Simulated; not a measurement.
# 1T-TaSSe bilayer (like faces together) in a perpendicular field

What dipole does a perpendicular field induce in the 1T-TaSSe bilayer (like faces together)? A positive field points along +c.

Program: an electronic-structure code. Level of theory: plane-wave DFT, PBE-D3(BJ), built-in PAW. Results are calculated unless marked as measured.

Most raw output is cut from this account.

## Step 1: Set-up

The cell holds 6 atoms: 2 Se, 2 Ta and 2 S. Its edges and angles: a = 3.405 Å, b = 3.405 Å, c = 51.449 Å, α = 90.0°, β = 90.0°, γ = 120.0°. Regions: layer 1: 1T-TaSSe, 3 atoms (1 Se, 1 Ta and 1 S); layer 2: 1T-TaSSe, 3 atoms (1 Se, 1 Ta and 1 S). Vacuum lies along c.

## Step 2: Relaxation

The starting cell is a guess, so the in-plane lattice and the atoms are relaxed first, with the slab cut off from its images along the normal.

File input.yaml:

```yaml
crystal:
  lattice:
    - [3.405, 0.0, 0.0]
    - [-1.7025, 2.9488164999, 0.0]
    - [0.0, 0.0, 51.4490768303]
  atoms:
    - { symbol: Se, position: [0.6666666667, 0.3333333333, 0.4003959112] }
    - { symbol: Ta, position: [0.0, 0.0, 0.4377721496], spin: 1.0 }
    - { symbol: S, position: [0.3333333333, 0.6666666667, 0.4708449579] }
    - { symbol: Se, position: [0.0, 0.0, 0.5996040888] }
    - { symbol: Ta, position: [0.3333333333, 0.6666666667, 0.5622278504], spin: 1.0 }
    - { symbol: S, position: [0.6666666667, 0.3333333333, 0.5291550421] }
  periodic: [true, true, false]
magnetization:
  spin_polarized: true
kpoints:
  mp_grid: { grid: [12, 12, 1] }
hamiltonian:
  xc: pbe
  dispersion: d3bj
scf:
  occupations: { method: fermi_dirac, width: 0.05 }
  convergence: { dr2_threshold: 1.0e-09 }
relax:
  f_tol: 0.004
  max_steps: 90
  cell: {}
output:
  write_potential: true
  write_density: true
  volumetric_format: npy
```

On the command line:

```console
$ dft run input.yaml --threads 4 --pin off --max-ram 12288MiB --backend cpu --events-out ev --progress --plain --runs-dir out
```

It took 2.1 min on 4 threads of Intel Xeon Platinum 8375C at 2.90GHz (Ice Lake), shared host; peak memory 1.4 GiB; 8.2 min of CPU time.

Step by step:

```csv
step,energy less that of the first step (eV),largest force component (eV/Å),volume (Å³)
1,0.0000,2.4429,516.59
2,-1.0869,0.3745,508.90
3,-1.1489,0.0782,512.21
4,-1.1580,0.1393,512.03
5,-1.1643,0.0230,512.90
6,-1.1653,0.0025,512.81
7*,-1.1651,0.0024,512.81
```

Relaxation steps marked * repeat the geometry before them on a plane-wave basis chosen anew for their cell, so energy and pressure can jump there.

The run keeps the 6 symmetry operations that it works with, so distortions that break them were not tested.

```csv
cell as run,before,after,change
a (Å),3.405,3.393,-0.4 %
b (Å),3.405,3.393,-0.4 %
```

The atoms that moved most (Å, along periodic axes as changes of fractional coordinates times the final cell, across vacuum about the mean position):

```csv
atom,dx,dy,dz,length
Se1,0.000,0.000,0.513,0.513
Se4,0.000,0.000,-0.512,0.512
Ta2,0.000,0.000,0.297,0.297
Ta5,0.000,0.000,-0.296,0.296
S6,0.000,0.000,-0.095,0.095
S3,0.000,0.000,0.093,0.093
```

The relaxed structure:

```cif
data_structure
_symmetry_space_group_name_H-M 'P 1'
_symmetry_Int_Tables_number 1
_cell_length_a 3.3925
_cell_length_b 3.3925
_cell_length_c 51.4491
_cell_angle_alpha 90.000
_cell_angle_beta 90.000
_cell_angle_gamma 120.000
_cell_volume 512.81
loop_
_atom_site_label
_atom_site_type_symbol
_atom_site_fract_x
_atom_site_fract_y
_atom_site_fract_z
_atom_site_occupancy
Se1 Se 0.66667 0.33333 0.41036 1
Ta2 Ta 0.00000 0.00000 0.44354 1
S3 S 0.33333 0.66667 0.47266 1
Se4 Se 0.00000 0.00000 0.58965 1
Ta5 Ta 0.33333 0.66667 0.55647 1
S6 S 0.66667 0.33333 0.52732 1
```

This step gave:

* energy at zero smearing: -32614.3662 eV

The lattice constant a goes from 3.405 to 3.393 Å.

## Step 3: Single point, field 0, start network

A sawtooth potential applies the field, turning back in the middle of the vacuum. With the dipole correction the typed value is the field outside the slab. The induced dipole is small, so the SCF threshold is tight.

The cell differs from the one that the last finished run ended in (c 51.449 → 27.224 Å).

File input.yaml:

```yaml
crystal:
  lattice:
    - [3.3925264227, 0.0, 0.0]
    - [-1.6962632114, 2.9380140651, 0.0]
    - [0.0, 0.0, 27.2242579041]
  atoms:
    - { symbol: Se, position: [0.6666666667, 0.3333333333, 0.3305875235] }
    - { symbol: Ta, position: [0.0, 0.0, 0.3932952063] }
    - { symbol: S, position: [0.3333333333, 0.6666666667, 0.4483273433] }
    - { symbol: Se, position: [0.0, 0.0, 0.6694124765] }
    - { symbol: Ta, position: [0.3333333333, 0.6666666667, 0.6067141861] }
    - { symbol: S, position: [0.6666666667, 0.3333333333, 0.5516133056] }
kpoints:
  mp_grid: { grid: [18, 18, 1] }
  band_path:
    path: [[0, 0, 0], [0.5, 0, 0], [0.33333333, 0.33333333, 0], [0, 0, 0]]
    npoints: 16
hamiltonian:
  xc: pbe
  dispersion: d3bj
scf:
  occupations: { method: fermi_dirac, width: 0.02585 }
  convergence: { dr2_threshold: 1.0e-10 }
efield:
  axis: 3
  dipole_correction: true
  ramp_position: 0.97
  ramp_width: 0.06
  amplitude: 0
output:
  dos: { projected: true, e_range: [-6, 5] }
  bader: true
  write_potential: true
  write_density: true
  volumetric_format: npy
  elf: true
```

Wall time 25 s (4 threads); peak memory 0.94 GiB.

Numbers from this step:

```yaml
energy_at_zero_smearing: -32614.3709 eV
work_function_upper_face: 4.633 eV
dipole_along_the_normal: -4.38e-4 e·Å
```

Running mean over a fixed 2.7 Å (it still follows the layers) of the planar mean; the ramp of the sawtooth is left out. The electron's electrostatic potential energy less the Fermi level by z:

z (Å), electron's electrostatic potential energy less the Fermi level (eV) and a bar from the least value:
```
      3.5       4.63 ##############################
      4.0       4.62 ##############################
      4.5       4.62 ##############################
      5.0       4.62 ##############################
      5.5       4.62 ##############################
      6.0       4.58 ##############################
      6.5       4.43 ##############################
      7.0       3.73 ############################
      7.5       2.22 #########################
      8.0       0.49 #####################
      8.5      -1.39 ##################
      9.0      -3.80 #############
      9.5      -7.11 ######
     10.0      -8.96 ##
     10.5      -9.58 #
     11.0      -9.96 
     11.5      -9.51 #
     12.0      -6.67 #######
     12.5      -3.23 ##############
     13.0      -1.24 ##################
     13.5      -0.57 ###################
     14.0      -0.79 ###################
     14.5      -2.15 ################
     15.0      -5.02 ##########
     15.5      -8.50 ###
     16.0      -9.94 
     16.5      -9.78 
     17.0      -9.27 #
     17.5      -8.19 ####
     18.0      -5.26 ##########
     18.5      -2.32 ################
     19.0      -0.33 ####################
     19.5       1.47 #######################
     20.0       3.12 ###########################
     20.5       4.24 #############################
     21.0       4.55 ##############################
     21.5       4.61 ##############################
     22.0       4.63 ##############################
     22.5       4.63 ##############################
     23.0       4.63 ##############################
     23.5       4.63 ##############################
     24.0       4.63 ##############################
```

The density of states has structure finer than the step of the table below, so its rows give means over 0.2 eV, whole bins alone (the curve runs from -6 to 1.99 eV). Peaks (eV: height): -5.17: 11.9, -5.01: 9.84, -4.02: 9.51, -3.71: 11.9, -3.49: 11.6, -2.83: 11.1, -2.66: 12.4.

Density of states against energy, zero at the Fermi level; means over each step:

```csv
energy (eV),density of states (states/eV a cell)
-5.8,4.24
-5.6,3.76
-5.4,2.19
-5.2,6.14
-5.0,6.91
-4.8,3.79
-4.6,2.23
-4.4,6.25
-4.2,5.35
-4.0,6.41
-3.8,7.07
-3.6,8.77
-3.4,7.31
-3.2,2.94
-3.0,3.43
-2.8,6.62
-2.6,6.46
-2.4,4.30
-2.2,3.90
-2.0,3.69
-1.8,3.76
-1.6,2.49
-1.4,1.16
-1.2,0.810
-1.0,1.42
-0.8,1.92
-0.6,2.05
-0.4,2.17
-0.2,2.44
0.0,3.93
0.2,3.57
0.4,1.90
0.6,1.69
0.8,2.40
1.0,3.88
1.2,4.04
1.4,3.62
1.6,3.38
1.8,3.34
```

Projected DOS per atom over height of the atomic layer and energy from the Fermi level. Layers: Se Ta S S Ta Se from below.

Ten even steps from '0' (0.11 states/eV) to '9' (1.77 states/eV), each cell a mean:
```
060060
160061
161061
030030
040040
060060
030030
020020
000010
100001
512214
513315
715417
513417
334433
689975
456544
435554
412213
647646
112321
134431
```
Columns: height of the atomic layer (Å) from 9 to 18.2 (not evenly spaced); rows upwards: energy from the Fermi level (eV) from -5.96 to 1.96.

The electronic bands at the labelled points (eV, zero at the Fermi level):

```csv
point,band 31,band 32,band 33,band 34,band 35,band 36,band 37,band 38
Γ,-0.28,-0.28,-0.19,-0.19,0.07,0.20,0.20,0.21
halfway,-2.24,-2.01,-1.61,-1.54,-0.56,-0.47,1.39,1.66
M,-2.87,-2.64,-1.66,-1.53,-1.15,-1.09,2.47,2.48
halfway,-3.31,-3.24,-2.83,-2.78,0.04,0.15,2.16,2.19
K,-3.48,-3.45,-3.44,-3.15,1.36,1.42,1.44,1.55
halfway,-2.77,-2.72,-2.01,-1.95,0.22,0.24,0.73,1.03
Γ,-0.28,-0.28,-0.19,-0.19,0.07,0.20,0.20,0.21
```

Valence density in the ca plane at fractional y = 0.000, with atoms of Ta and Se within 0.2 Å of it. It is the smooth field of the valence electrons, not physical close to the nuclei.

Ten steps, logarithmic in the rise over the least value, from '0' (0.0 e/Å³) to '9' (4.3 e/Å³), each cell a mean:
```
00000000000000000112346999963221000112223356
00000000000000000123345788754321111233333345
00000000000000001234444555544432112344444444
00000000000000001245554434445543223455555544
00000000000000001345554433455543223455555544
00000000000000001234554444445442112445544444
00000000000000001133444677644332112233333445
00000000000000000122346899854321001122233346
00000000000000000112347999963211000112223356
```
Columns run along c (16.0 Å, from fractional 0.07 to 0.66 of the cell), rows up along a (3.4 Å). Atoms in or near the plane, at fractional coordinates: Ta at (0.39, 0.00).

ELF in the ca plane at fractional y = 0.000, with atoms of Ta and Se within 0.2 Å of it. It is the smooth field of the valence electrons, not physical close to the nuclei.

Values, 5 rows by 16 columns, each cell a mean:
```
0.00 0.00 0.00 0.00 0.05 0.23 0.35 0.58 0.32 0.16 0.02 0.12 0.18 0.37 0.62 0.71
0.00 0.00 0.00 0.04 0.35 0.63 0.47 0.25 0.52 0.54 0.12 0.61 0.42 0.18 0.56 0.59
0.00 0.00 0.00 0.08 0.53 0.73 0.61 0.30 0.68 0.67 0.19 0.78 0.49 0.18 0.27 0.20
0.00 0.00 0.00 0.02 0.24 0.53 0.40 0.37 0.42 0.42 0.08 0.46 0.36 0.22 0.66 0.73
0.00 0.00 0.00 0.00 0.03 0.16 0.36 0.48 0.33 0.11 0.01 0.05 0.14 0.41 0.54 0.64
```
Columns run along c (16.0 Å, from fractional 0.13 to 0.71 of the cell), rows up along a (3.4 Å). Atoms in or near the plane, at fractional coordinates: Ta at (0.39, 0.00), Se at (0.67, 0.00).

Electrostatic potential energy in the ca plane at fractional y = 0.000, with atoms of Ta and Se within 0.2 Å of it. With pseudopotentials it is smooth inside the atoms' cores, unlike the true potential.

Values in eV, 5 rows by 16 columns, each cell a mean:
```
  7   7   7   7   7   7   6   3 -25 -28   1   7   7   6   3  -3
  7   7   7   7   7   7   4   0  -5  -6   1   6   6   2  -4  -3
  7   7   7   7   7   7   3  -4   2   2  -1   5   5  -2  -9  -6
  7   7   7   7   7   7   5   1 -10 -13   2   6   6   3  -1  -2
  7   7   7   7   7   7   6   2 -27 -31   0   7   7   6   4  -5
```
Columns run along c (16.0 Å, from fractional 0.07 to 0.66 of the cell; values clipped at the 3rd and 97th percentile), rows up along a (3.4 Å). Atoms in or near the plane, at fractional coordinates: Ta at (0.39, 0.00).

The work function of the upper face is 4.63 eV.

## Step 4: Single point, field 0.1 V/Å

input.yaml, as its differences from that of step 3:

```diff
@@ -26,8 +26,6 @@
   dipole_correction: true
-  ramp_position: 0.97
-  ramp_width: 0.06
-  amplitude: 0
+  ramp_position: 0.9596
+  ramp_width: 0.0808
+  amplitude: 0.1
 output:
-  dos: { projected: true, e_range: [-6, 5] }
-  bader: true
   write_potential: true
@@ -35,2 +33 @@
   volumetric_format: npy
-  elf: true
```

Elapsed: 14 s, on 4 threads; peak memory 0.91 GiB; 52 s of CPU time.

The dipole is 0.0623 e·Å.

## Step 5: Single point, field -0.1 V/Å

input.yaml, as its differences from that of step 4:

```diff
@@ -28,3 +28,3 @@
   ramp_width: 0.0808
-  amplitude: 0.1
+  amplitude: -0.1
 output:
```

It took 13 s on 4 threads; peak memory 0.91 GiB.

The dipole is -0.0632 e·Å.

## Step 6: Single point, field 0.2 V/Å

input.yaml, as its differences from that of step 5:

```diff
@@ -28,3 +28,3 @@
   ramp_width: 0.0808
-  amplitude: -0.1
+  amplitude: 0.2
 output:
```

Run time: 14 s. Hardware: 4 threads; peak memory 0.91 GiB.

The dipole is 0.125 e·Å.

## Step 7: Single point, field -0.2 V/Å

input.yaml, as its differences from that of step 6:

```diff
@@ -28,3 +28,3 @@
   ramp_width: 0.0808
-  amplitude: 0.2
+  amplitude: -0.2
 output:
```

It took 13 s on 4 threads; peak memory 0.9 GiB.

The dipole is -0.126 e·Å.

## Step 8: Single point, field 0.35 V/Å

input.yaml, as its differences from that of step 7:

```diff
@@ -26,6 +26,8 @@
   dipole_correction: true
-  ramp_position: 0.9596
-  ramp_width: 0.0808
-  amplitude: -0.2
+  ramp_position: 0.9381
+  ramp_width: 0.1238
+  amplitude: 0.35
 output:
+  dos: { projected: true, e_range: [-6, 5] }
+  bader: true
   write_potential: true
@@ -33 +35,2 @@
   volumetric_format: npy
+  elf: true
```

Wall time 27 s (4 threads); peak memory 0.92 GiB; 1.8 min of CPU time.

The dipole is 0.219 e·Å.

## Step 9: Response, atoms held

This step: plane-wave DFT, PBE-D3(BJ), built-in PAW; response to a field along the normal, atoms held.

The dipoles give the slope, and the difference of two potentials shows where the field is screened.

Numbers from this step:

```
equivalent conductor thickness p/(ε₀AE) : 11.38 Å
distance between the outer atoms        : 9.224 Å
```

The dipole of the cell by applied field:

```csv
applied field (V/Å),dipole of the cell (e·Å)
-0.200,-0.126
-0.100,-0.0632
0.000,-4.4e-4
0.100,0.0623
0.200,0.125
0.350,0.219
```

Local field over the applied field, running mean. From the potentials at -0.1 and 0.1 V/Å; running mean over 2.5 Å. The local field over applied field by z:

z (Å), local field over applied field and a bar:
```
      4.5      0.999 ##############################
      5.0      0.995 ##############################
      5.5      0.987 ##############################
      6.0      0.963 #############################
      6.5      0.906 ###########################
      7.0      0.793 ########################
      7.5      0.633 ###################
      8.0      0.456 ##############
      8.5      0.281 ########
      9.0      0.140 ####
      9.5      0.065 ##
     10.0      0.034 #
     10.5      0.022 
     11.0      0.020 
     11.5      0.018 
     12.0      0.009 
     12.5      0.007 
     13.0      0.007 
     13.5      0.007 
     14.0      0.007 
     14.5      0.007 
     15.0      0.008 
     15.5      0.014 
     16.0      0.020 
     16.5      0.020 
     17.0      0.027 #
     17.5      0.048 #
     18.0      0.098 ###
     18.5      0.211 ######
     19.0      0.376 ###########
     19.5      0.553 #################
     20.0      0.724 ######################
     20.5      0.863 ##########################
     21.0      0.943 ############################
     21.5      0.979 #############################
     22.0      0.993 ##############################
     22.5      0.997 ##############################
     23.0      0.999 ##############################
```

Electrons, planar mean, per unit field. The induced electron density by z:

z (Å), induced electron density (e/Å³ per V/Å) and a bar from the least value:
```
        5    0.00002 ##############
        6    0.00017 ###############
        7    0.00120 ###################
        8    0.00358 ##############################
        9    0.00076 #################
       10   -0.00066 ###########
       11    0.00026 ###############
       12    0.00012 ##############
       13   -0.00015 #############
       14    0.00010 ##############
       15   -0.00004 ##############
       16    0.00000 ##############
       17    0.00093 ##################
       18   -0.00076 ##########
       19   -0.00307 
       20   -0.00174 ######
       21   -0.00027 #############
       22   -0.00003 ##############
       23    0.00000 ##############
```

By hand: between -0.1 and 0.1 V/Å the dipole changes by 0.1254 e·Å, a slope of 0.6271 e·Å²/V. A perfect conductor of thickness t has p = ε₀AEt, so t = 180.95 × 0.6271 / 9.967 = 11.38 Å (e/ε₀ = 180.95 V·Å, A in Å²).

The induced dipole is that of a conductor 11.38 Å thick.

## Step 10: Field on, atoms free, field 0.1 V/Å

This step: plane-wave DFT, PBE-D3(BJ), built-in PAW.

Now the atoms may follow the field. A weak field makes forces of meV/Å to tens of meV/Å, so the force tolerance is set well below the usual one.

input.yaml, the sections that differ from step 8:

```yaml
kpoints:
  mp_grid: { grid: [12, 12, 1] }
efield:
  axis: 3
  dipole_correction: true
  ramp_position: 0.9596
  ramp_width: 0.0808
  amplitude: 0.1
relax:
  f_tol: 0.001
  max_steps: 60
output:
  write_potential: true
  write_density: true
  volumetric_format: npy
# crystal, hamiltonian, scf: as in step 8
```

Wall time 13 s (4 threads); peak memory 0.73 GiB; 49 s of CPU time.

Hardly anything moved in the relaxation; the energy changed by under 0.2 meV an atom.

Numbers from this step:

* energy at zero smearing: -32614.3707 eV
* dipole along the normal: 0.06174 e·Å

The relaxation took 4 steps and lowered the energy by 1.6e-5 eV; the largest force on the free atoms ends at 5.4e-4 eV/Å.

The dipole is 0.0617 e·Å.

## Step 11: Field on, atoms free, field -0.1 V/Å

The opposite sign, again from the field-free geometry; the difference of the two cancels what relaxes without a field.

input.yaml, as its differences from that of step 10:

```diff
@@ -25,3 +25,3 @@
   ramp_width: 0.0808
-  amplitude: 0.1
+  amplitude: -0.1
 relax:
```

The job ended after 11 s (4 threads; peak memory 0.72 GiB; 42 s of CPU time).

Hardly anything moved in the relaxation; the energy changed by under 0.2 meV an atom.

Numbers from this step:

```yaml
energy_at_zero_smearing: -32614.3709 eV
dipole_along_the_normal: -0.06405 e·Å
```

The relaxation took 3 steps and lowered the energy by 1.8e-5 eV; the largest force on the free atoms ends at 8.7e-4 eV/Å.

The dipole is -0.0641 e·Å.

(Continued in part 2 of 2.)

[Logs are printed without paths, hosts, clocks, repeated set-up lines and the standing remarks that a program may print on its own settings, such as how far it seeks lower states.]

[Hosts, paths, dates, database ids (printed as entryN), source tags and the programs' standing remarks are cut or masked in the printed files.]

[Maps of the electrostatic potential energy from the program leave out the sawtooth potential of an applied field or a dipole correction, so their vacuum need not be flat; planar profiles and work functions include it.]

[The density of states shown here was stored with 400 of the rows of the run's finer table, so its peaks can read low, often by over a quarter, or be missed, and its means over a window can be off by a tenth or more.]
